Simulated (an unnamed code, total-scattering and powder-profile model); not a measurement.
# A powder scan of RbTi2

Simulated profile: kinematic lines, pseudo-Voigt shape with a Gaussian part from the instrument and a Lorentzian part 0.9λ/(D cos θ) + 4ε tan θ from the sample; no absorption or asymmetry.

Set-up: Mo Kα1+Kα2 X-rays, λ = 0.709319 Å (Kα1); 2° to 30° in steps of 0.01°; instrument width H² = U tan²θ + V tan θ + W with U = 0.0177, V = -0.00134, W = 0.00719 deg²; strongest peak 10000 counts, Poisson noise, background 0.5 % of it at low angle. The phase is pure RbTi2. The structure is made up (other elements in a known structure type) and was relaxed with DFT (r2SCAN) in that symmetry; it need not be stable. Peaks picked from the smoothed scan:

```csv
2θ (°),height,FWHM (°)
8.490,1.2,0.114
10.809,60.1,0.118
12.000,100.0,0.126
16.169,38.3,0.145
16.995,36.5,0.106
19.937,45.3,0.090
20.058,22.4,0.048
20.177,9.8,0.042
20.303,4.8,0.050
23.540,13.2,0.088
23.687,6.5,0.060
24.122,12.5,0.088
24.265,6.0,0.069
26.309,36.1,0.089
26.479,25.5,0.078
26.661,4.3,0.070
27.019,16.9,0.088
27.187,8.1,0.074
27.834,3.7,0.088
27.997,1.8,0.077
```

Picked widths are read at half the prominence, so those of peaks with close neighbours or at the end of the range are artefacts. Some picked peaks are Kα2 partners.

Q: What cell do the peaks give, and how far can it be trusted?

On tetragonal axes (1/d² = (h² + k²)/a² + l²/c²) the peaks free of neighbours at other d are 10.809° = 101, 12.000° = 200, 16.169° = 211, 16.995° = 220, 23.540° = 321, 24.122° = 400, 27.019° = 420, 27.834° = 103. Least squares on the picked positions gives a = 6.7887 Å, c = 4.5314 Å, r.m.s. 0.0045° in 2θ. The other picked peaks are weak, overlap or lie at the end of the range, and are left out of the fit. Where Kα1 and Kα2 aren't resolved the maximum lies above the Kα1 position, which biases the cell low.

The simulation used a = 6.7889 Å, c = 4.5315 Å in I4/mmm, with an ideal sample; 13 lines above 0.2 % of the strongest lie in the range and 20 maxima were picked. The fitted edges miss the true ones by up to 0.0002 Å.

All indices obey h+k+l=2n, so the lattice is body-centred (I). The space group sets no further condition on zones or rows. Absences alone leave I4, I-4, I4/m, I422, I4mm, I-4m2, I-42m and I4/mmm; intensities must choose among them. The listed lines don't settle it: they also obey conditions that the true group lacks (for one, 00l: l=4n), since the lines that break them are weak, overlapped or out of range. Groups such as I4_1 and I4_122, each with conditions of its own, can't be excluded from this list.

Run time: 23 s on 4 threads of AMD EPYC 9R45 (Zen 5), shared host (unnamed code, cell relaxation, r2SCAN, RbTi2, 3 atoms, k-mesh 7×7×7, cutoff 500 eV).

[Logs are printed without paths, hosts, clocks, repeated set-up lines and the standing remarks that a program may print on its own settings, such as how far it seeks lower states.]

[A formula made up here can match a known compound.]
